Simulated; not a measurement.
# SbI3 bilayer (AB) in a perpendicular field, part 3 of 3

Aim: how the SbI3 bilayer (AB) screens a field along its normal, and what the field does to its bands. A positive field points along +c.

Plane-wave DFT, PBEsol-D3(BJ), built-in PAW.

So far, gap along the path (eV): step 3 (single point, field 0, start network) 2.01; step 5 (field -0.05 V/Å) 2.00; step 6 (field 0.1 V/Å) 1.98; step 7 (field 0.2 V/Å) 1.91; step 8 (field 0.3 V/Å) 1.83.

## 9. Response, atoms held

This step: plane-wave DFT, PBEsol-D3(BJ), built-in PAW; response to a field along the normal, atoms held.

The dipoles give the slope, and the difference of two potentials shows where the field is screened.

This step gave:

```
equivalent conductor thickness p/(ε₀AE) : 11.50 Å
distance between the outer atoms        : 10.13 Å
```

Table of dipole of the cell by applied field:

| applied field (V/Å) | dipole of the cell (e·Å) |
| --- | --- |
| -0.050 | -0.143 |
| 0.000 | 0 |
| 0.050 | 0.143 |
| 0.100 | 0.287 |
| 0.200 | 0.574 |
| 0.300 | 0.861 |

Local field over the applied field, running mean. From the potentials at -0.05 and 0.05 V/Å; running mean over 2.5 Å. The local field over applied field by z:

z (Å), local field over applied field and a bar:
```
      4.5      0.999 ##############################
      5.0      0.996 ##############################
      5.5      0.986 ##############################
      6.0      0.961 #############################
      6.5      0.899 ###########################
      7.0      0.781 #######################
      7.5      0.621 ##################
      8.0      0.443 ############
      8.5      0.274 #######
      9.0      0.144 ###
      9.5      0.077 #
     10.0      0.056 
     10.5      0.050 
     11.0      0.050 
     11.5      0.053 
     12.0      0.066 #
     12.5      0.107 ##
     13.0      0.175 ####
     13.5      0.232 ######
     14.0      0.256 #######
     14.5      0.242 ######
     15.0      0.192 #####
     15.5      0.123 ##
     16.0      0.073 #
     16.5      0.055 
     17.0      0.050 
     17.5      0.050 
     18.0      0.053 
     18.5      0.069 #
     19.0      0.120 ##
     19.5      0.235 ######
     20.0      0.398 ###########
     20.5      0.576 #################
     21.0      0.742 ######################
     21.5      0.874 ##########################
     22.0      0.949 ############################
     22.5      0.982 #############################
     23.0      0.994 ##############################
     23.5      0.998 ##############################
     24.0      0.999 ##############################
```

Electrons, planar mean, per unit field. The induced electron density by z:

| z (Å) | induced electron density (e/Å³ per V/Å) |
| --- | --- |
| 5 | 1.9e-5 |
| 6 | 1.8e-4 |
| 7 | 0.00134 |
| 8 | 0.00331 |
| 9 | 8.4e-4 |
| 10 | -3.8e-4 |
| 11 | 4.1e-4 |
| 12 | -1.1e-4 |
| 13 | -0.00124 |
| 14 | -2.9e-4 |
| 15 | 0.00139 |
| 16 | 8.7e-5 |
| 17 | -5.3e-4 |
| 18 | 5.2e-4 |
| 19 | -4.4e-4 |
| 20 | -0.00298 |
| 21 | -0.00167 |
| 22 | -2.4e-4 |
| 23 | -2.5e-5 |
| 24 | -2.3e-6 |

The smaller of the gaps on the path and on the k-mesh, counted as 0 under 0.03 eV. Table of gap by applied field:

| applied field (V/Å) | gap (eV) |
| --- | --- |
| -0.050 | 2.00 |
| 0.000 | 2.01 |
| 0.050 | 2.00 |
| 0.100 | 1.98 |
| 0.200 | 1.91 |
| 0.300 | 1.83 |

By hand: between -0.05 and 0.05 V/Å the dipole changes by 0.2868 e·Å, a slope of 2.868 e·Å²/V. A perfect conductor of thickness t has p = ε₀AEt, so t = 180.95 × 2.868 / 45.122 = 11.50 Å (e/ε₀ = 180.95 V·Å, A in Å²).

The induced dipole is that of a conductor 11.50 Å thick.

## 10. A changed input

This step: plane-wave DFT, PBEsol-D3(BJ), built-in PAW.

A run with a changed input: it repeats the earlier run at 0.05 V/Å with basis.ecutwfc to 700 eV and scf.eigensolver.kind to davidson.

Input file input.yaml:

```yaml
crystal:
  lattice:
    - [7.2182282821, 0.0, 0.0]
    - [-3.6091141411, 6.2511690626, 0.0]
    - [0.0, 0.0, 28.1298424488]
  atoms:
    - { symbol: I, position: [0.6682964864, -0.0012973855, 0.3199449132] }
    - { symbol: I, position: [0.0012973855, 0.6695938719, 0.3199449132] }
    - { symbol: I, position: [0.3304061281, 0.3317035136, 0.3199449132] }
    - { symbol: Sb, position: [0.3333333333, 0.6666666667, 0.3829065406] }
    - { symbol: Sb, position: [0.6666666667, 0.3333333333, 0.3830081022] }
    - { symbol: I, position: [0.3296065903, 0.0015104232, 0.445731617] }
    - { symbol: I, position: [-0.0015104232, 0.3280961671, 0.445731617] }
    - { symbol: I, position: [0.6719038329, 0.6703934097, 0.445731617] }
    - { symbol: I, position: [0.3370600764, 0.3318229102, 0.554268383] }
    - { symbol: I, position: [0.6681770898, 1.0052371662, 0.554268383] }
    - { symbol: I, position: [-0.0052371662, 0.6629399236, 0.554268383] }
    - { symbol: Sb, position: [0.0, 0.0, 0.6169918978] }
    - { symbol: Sb, position: [0.3333333333, 0.6666666667, 0.6170934594] }
    - { symbol: I, position: [-0.0016298198, 0.3346307188, 0.6800550868] }
    - { symbol: I, position: [0.6653692812, 0.6637394614, 0.6800550868] }
    - { symbol: I, position: [0.3362605386, 1.0016298198, 0.6800550868] }
kpoints:
  mp_grid: { grid: [12, 12, 1] }
  band_path:
    path: [[0, 0, 0], [0.5, 0, 0], [0.33333333, 0.33333333, 0], [0, 0, 0]]
    npoints: 16
hamiltonian:
  xc: pbesol
  dispersion: d3bj
scf:
  occupations: { method: fermi_dirac, width: 0.05 }
  convergence: { dr2_threshold: 1.0e-10 }
  eigensolver: { kind: davidson }
efield:
  axis: 3
  dipole_correction: true
  ramp_position: 0.97
  ramp_width: 0.06
  amplitude: 0.05
output:
  write_potential: true
  write_density: true
  volumetric_format: npy
basis:
  ecutwfc: "700 eV"
```

Launch:

```bash
$ dft run input.yaml --threads 4 --pin off --max-ram 12288MiB --backend cpu --events-out ev --progress --plain --runs-dir out
```

Numbers of over 12 decimals in the logs are rounded to 6 here.

What it wrote:

```text
[...]
Crystal: 16 atoms, lattice volume = 1269.285 Å³
Basis set: ecut = 700 eV, 53425 PW (Γ)
Bands: 159, of which v1, the nominal top of the filled ones, is band 132 counted from 1 (131 counted from 0)
Symmetry: 3 space group operations
k-points: 26 of 144 (time reversal used)
[...]
SCF iter  16: F=-114829.202196 eV  HF=-114829.202196 eV  |F-HF|=3.35e-10  |Δ(HF+E_count)|=  8.73e-11  Δρ=3.00e-8  dr2=2.21e-11  ethr=2.88e-12 (applied; sched 1.00e-12)  p=0.143 e·Å  D=2.04e-2 V/Å  ΔV_dip=-0.58 eV  dr2_dipole=8.98e-13  V_vac-E_F(+/−)=5.15/4.44 eV  ⟨swp⟩=2.0  Hψ=7566  notcnv=0
SCF 1 converged in 16 iterations: F = -114829.202196 eV  dr2 = 2.21e-11
[...]
WARN: The input density's exchange-correlation potential varies sharply where the density is thin. Do not read a vacuum level from v_tot or v_xc, or from such a field of the output density. On a cell that repeats whose density bears no net charge and no dipole along the vacuum's axis use v_es (v_loc + v_h of the components); under efield.dipole_correction with no amplitude use v_es + v_field, which holds any external [...]
SCF converged after 16 iterations
the last check of whether an eigenvalue changes by more than its tolerance under the output density was not made (no_room)
Free energy (F): -114829.202196 eV
[...]
Internal energy: -114829.202196 eV  (E = F + TS)
E sigma→0 (E₀):  -114829.202196 eV
Fermi energy:    0.880067 eV
Dipole field:    D = 0.020441 V/Å  (p = 0.143381 e·Å, saw-weighted, corrected)
Work function:   not extracted (applied field tilts the vacuum); planar V_es + V_field profile in the machine report
[...]
--- Band table (eV; the first three rows and the last of 26) ---
  k-point 0: bands = [... 128 lower, -0.7231, -0.5815, -0.5001, -0.1826, 1.8349, 1.8973, 2.0847, 2.0847, ... 23 higher]
  k-point 1: bands = [... 128 lower, -0.6865, -0.4730, -0.4254, -0.1657, 1.9125, 1.9579, 2.0567, 2.0696, ... 23 higher]
  k-point 2: bands = [... 128 lower, -0.6178, -0.4235, -0.2622, -0.1675, 1.9925, 2.0253, 2.0729, 2.1428, ... 23 higher]
  k-point 25: bands = [... 128 lower, -0.7011, -0.6312, -0.6027, -0.4930, 2.0801, 2.1477, 2.1697, 2.3941, ... 23 higher]
```

Wall time 23 min (4 threads of Arm Neoverse V2, shared host); peak memory 11 GiB.

This step gave:

| Item | Value |
| --- | --- |
| gap on the k-mesh | 2.000 eV |
| dipole along the normal | 0.1434 e·Å |
| gap along the path | 1.996 eV |
| smallest direct gap along the path | 2.018 eV |
| gap, the smaller of path and mesh | 1.996 eV |

The electronic bands at the labelled points (eV, zero at the Fermi level of the run, which the smearing sets inside the gap):

| point | band 129 | band 130 | band 131 | band 132 | band 133 | band 134 | band 135 | band 136 |
| --- | --- | --- | --- | --- | --- | --- | --- | --- |
| Γ | -1.60 | -1.46 | -1.38 | -1.06 | 0.95 | 1.02 | 1.20 | 1.20 |
| halfway | -1.43 | -1.29 | -1.11 | -1.06 | 1.11 | 1.20 | 1.24 | 1.43 |
| M | -1.64 | -1.35 | -1.16 | -1.13 | 1.12 | 1.23 | 1.30 | 1.60 |
| halfway | -1.61 | -1.46 | -1.32 | -1.25 | 1.20 | 1.27 | 1.36 | 1.48 |
| K | -1.58 | -1.51 | -1.48 | -1.37 | 1.20 | 1.27 | 1.29 | 1.51 |
| halfway | -1.40 | -1.29 | -1.21 | -1.09 | 1.06 | 1.27 | 1.31 | 1.40 |
| Γ | -1.60 | -1.46 | -1.38 | -1.06 | 0.95 | 1.02 | 1.20 | 1.20 |

| quantity | this run | earlier run | difference |
| --- | --- | --- | --- |
| dipole along the normal (e·Å) | 0.1434 | 0.1434 | 2.7e-7 |
| gap along the path (eV) | 1.996 | 1.996 | -1.9e-4 |
| smallest direct gap along the path (eV) | 2.018 | 2.018 | -2.0e-4 |
| gap on the k-mesh (eV) | 2.000 | 2.000 | -1.9e-4 |

Nothing in the table moves by 0.01 in its unit (for the dipole 0.5 % and 5e-5 e·Å). The run took 16 SCF cycles against 15.

On this path the gap is indirect, 2.00 eV, with the valence top between Γ and M and the conduction bottom at Γ. The least direct gap is 2.02 eV.

## 11. A changed input

An input spoilt on purpose, to show how the run answers: it repeats the earlier run at 0.05 V/Å with scf.occupations from method: fermi_dirac, width: 0.05 to method: fermi_dirac, width: 2.0, and scf.max_iter set to 100.

Changes to input.yaml since step 10:

```diff
@@ -31,5 +31,5 @@
 scf:
-  occupations: { method: fermi_dirac, width: 0.05 }
+  occupations: { method: fermi_dirac, width: 2.0 }
   convergence: { dr2_threshold: 1.0e-10 }
-  eigensolver: { kind: davidson }
+  max_iter: 100
 efield:
@@ -44,3 +44 @@
   volumetric_format: npy
-basis:
-  ecutwfc: "700 eV"
```

What it wrote:

```text
band count auto-derived: 691 (N_el = 264.0; filled up to band 132; 159 by the electrons, moments and atoms)
Engine: dft, aarch64-unknown-linux-gnu
Pseudopotentials: kind: paw
Pseudopotential: I, paw, valence charge 17, recommended cutoff 420 eV (normal), I.paw
Pseudopotential: Sb, paw, valence charge 15, recommended cutoff 420 eV (normal), Sb.paw
Functional definition: PBEsol
  exchange = pbesol_x
  correlation = pbesol_c
Crystal: 16 atoms, lattice volume = 1269.285 Å³
Basis set: ecut = 420 eV, 24755 PW (Γ)
Bands: 691, of which v1, the nominal top of the filled ones, is band 132 counted from 1 (131 counted from 0)
Symmetry: 3 space group operations
k-points: 26 of 144 (time reversal used)
Non-local potential: I, projectors of the file, l = 0: 2, l = 1: 2, l = 2: 2, l = 3: 2
Non-local potential: Sb, projectors of the file, l = 0: 2, l = 1: 2, l = 2: 2, l = 3: 2
PAW form: soft (Blöchl's): semilocal exchange-correlation on the pseudo side does not see the compensation charge
PAW frozen core: I, regenerated for the run's functional, and the local potential with it (the file was generated under x = pbe(κ = 0.804, μ = 0.219515), c = pbe(β = 0.066725))
PAW frozen core: Sb, regenerated for the run's functional, and the local potential with it (the file was generated under x = pbe(κ = 0.804, μ = 0.219515), c = pbe(β = 0.066725))
PAW one-centre angular grid: I, 590 points (default); XC on 64 Gauss nodes
PAW one-centre angular grid: Sb, 590 points (default); XC on 64 Gauss nodes
Initial density: superposition of atomic densities (neutral atoms: chi_scale 0, normalization atom, screened)
Initial wavefunctions: pseudopotential atomic-orbital guess
Functional: x = pbesol(κ = 0.804, μ = 0.123457), c = pbesol(β = 0.046)
```

Elapsed: 10 min, on 4 threads; peak memory 9.8 GiB.

The run was cut off at its time limit.

The fault put into the input: a smearing of electronvolts.

## 12. Outcome

- gap without field: 2.01 eV
- ionisation energy, upper face: 5.86 eV
- electron affinity, upper face: 3.85 eV
- equivalent conductor thickness, atoms held: 11.5 Å

In words: The induced dipole equals that of a perfect conductor 11.50 Å thick, while the outer atoms lie 10.13 Å apart; an out-of-plane ε follows only once a thickness t is chosen, by 1 − 1/ε = 11.50 Å / t. The gap goes from 2.01 eV to 1.83 eV at 0.3 V/Å. Semilocal functionals give gaps that are too small, and excitons are not included. Spin-orbit coupling is left out, which matters for the bands of elements this heavy. With this functional, D3(BJ) tends to leave the relaxed cell short of measured lattice constants, by some per cent.

[Logs are printed without paths, hosts, clocks, repeated set-up lines and the standing remarks that a program may print on its own settings, such as how far it seeks lower states.]

[Hosts, paths, dates, database ids (printed as entryN), source tags and the programs' standing remarks are cut or masked in the printed files.]

[Maps of the electrostatic potential energy from the program leave out the sawtooth potential of an applied field or a dipole correction, so their vacuum need not be flat; planar profiles and work functions include it.]
